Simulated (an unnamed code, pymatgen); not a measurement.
# Powder pattern of In3SbO4

Space group I-43m (no. 217), a = 6.8742 Å.

| site | atom | x | y | z |
| --- | --- | --- | --- | --- |
| 2a | Sb | 0 | 0 | 0 |
| 6b | In | 0 | 1/2 | 0 |
| 8c | O | 0.1608 | 0.8392 | 0.1608 |

The structure is made up (other elements in a known structure type) and was relaxed with DFT (PBE) in that symmetry; it need not be stable.

Give the powder pattern for Cu Kα1 X-rays, λ = 1.54056 Å, 2θ from 5° to 80° (lines of intensity 1 or more; isotropic B of 1.18 Å² (Sb), 1.1 Å² (In) and 1.91 Å² (O)).

| 2θ (°) | d (Å) | I | hkl |
| --- | --- | --- | --- |
| 18.236 | 4.8608 | 1.5 | 110 |
| 25.901 | 3.4371 | 100.0 | 200 |
| 31.861 | 2.8064 | 2.2 | 211 |
| 36.955 | 2.4304 | 89.7 | 220 |
| 45.680 | 1.9844 | 29.0 | 222 |
| 53.258 | 1.7186 | 11.4 | 400 |
| 60.148 | 1.5371 | 36.3 | 420 |
| 66.589 | 1.4032 | 23.5 | 422 |
| 78.672 | 1.2152 | 7.2 | 440 |

The strongest lines are 200 at 25.90°, 220 at 36.95° and 420 at 60.15°. Calculated with pymatgen: kinematic powder X-ray diffraction, neutral independent atoms without anomalous dispersion, Lorentz-polarisation factor of an unpolarised beam without monochromator.

Intensity goes as |F|² × multiplicity × Lorentz-polarisation factor, with F = Σ f exp(−B s²) × Σ exp 2πi(hx + ky + lz) over the elements, s = sin θ/λ (f in electrons):

| hkl | s (Å⁻¹) | Sb: f·T × phase sum | In: f·T × phase sum | O: f·T × phase sum | abs F | m | LP | I |
| --- | --- | --- | --- | --- | --- | --- | --- | --- |
| 200 | 0.145 | 43.26 × (2.00) | 41.90 × (6.00) | 6.29 × (-3.48) | 316.0 | 6 | 37.0 | 100.0 |
| 440 | 0.411 | 24.81 × (2.00) | 23.96 × (6.00) | 2.10 × (3.09) | 199.9 | 12 | 3.3 | 7.2 |
| 422 | 0.356 | 28.13 × (2.00) | 27.17 × (6.00) | 2.68 × (-0.94-5.08i) | 217.2 | 24 | 4.6 | 23.5 |

For 200, |F| is 81 % of what all atoms in phase would give; for 440 it is 95 %.

Predict the lines for neutrons of λ = 1.494 Å (absorption by In left out), 0° to 85° (lines of intensity 1 or more), with isotropic B of 0.64 Å² (Sb), 0.62 Å² (In) and 1.21 Å² (O).

```tsv
2θ (°)	d (Å)	I	hkl
17.680	4.8608	44.3	110
25.105	3.4371	10.4	200
30.874	2.8064	100.0	211
35.800	2.4304	83.5	220
40.197	2.1738	29.6	310
44.226	1.9844	39.7	222
47.982	1.8372	18.5	321
54.908	1.6203	65.3	330, 411
58.152	1.5371	77.3	420
61.286	1.4656	7.7	332
64.329	1.4032	48.5	422
67.296	1.3482	19.1	431, 510
73.052	1.2551	43.4	521
75.862	1.2152	29.6	440
78.637	1.1789	13.2	433, 530
81.385	1.1457	55.4	600, 442
84.113	1.1152	8.3	611, 532
```

The strongest lines are 211 at 30.87°, 220 at 35.80° and 420 at 58.15°. Calculated with pymatgen: kinematic powder neutron diffraction, constant wavelength, bound coherent scattering lengths of natural elements, Lorentz factor 1/(sin² θ cos θ), nuclear scattering alone.

Scattering powers: Sb Z = 51, b = 5.57 fm, In Z = 49, b = 4.065 fm and O Z = 8, b = 5.803 fm.

Among the lines of one family that both lists hold, without thermal factors and against the in-phase sum, |F| of 211 gains most on going from X-rays to neutrons (I = 2.2 with X-rays, 100.0 with neutrons) and that of 200 loses most (100.0 and 10.4); the two scales and wavelengths differ, so compare d, not 2θ.

Natural In absorbs thermal neutrons strongly, which the calculation leaves out; a real measurement needs a thin or isotope-enriched sample.

Run times and hardware (In3SbO4), all on 4 threads of Arm Neoverse V2, shared host:

| program | run | level | atoms | k-mesh | cutoff | wall time |
| --- | --- | --- | --- | --- | --- | --- |
| pymatgen | X-ray powder pattern | – | – | – | – | 1.2 s |
| pymatgen | neutron powder pattern | – | – | – | – | 1.2 s |
| unnamed code | cell relaxation | PBE | 8 | 6×6×6 | 420 eV | 17 s |

[Logs are printed without paths, hosts, clocks, repeated set-up lines and the standing remarks that a program may print on its own settings, such as how far it seeks lower states.]

[A formula made up here can match a known compound.]
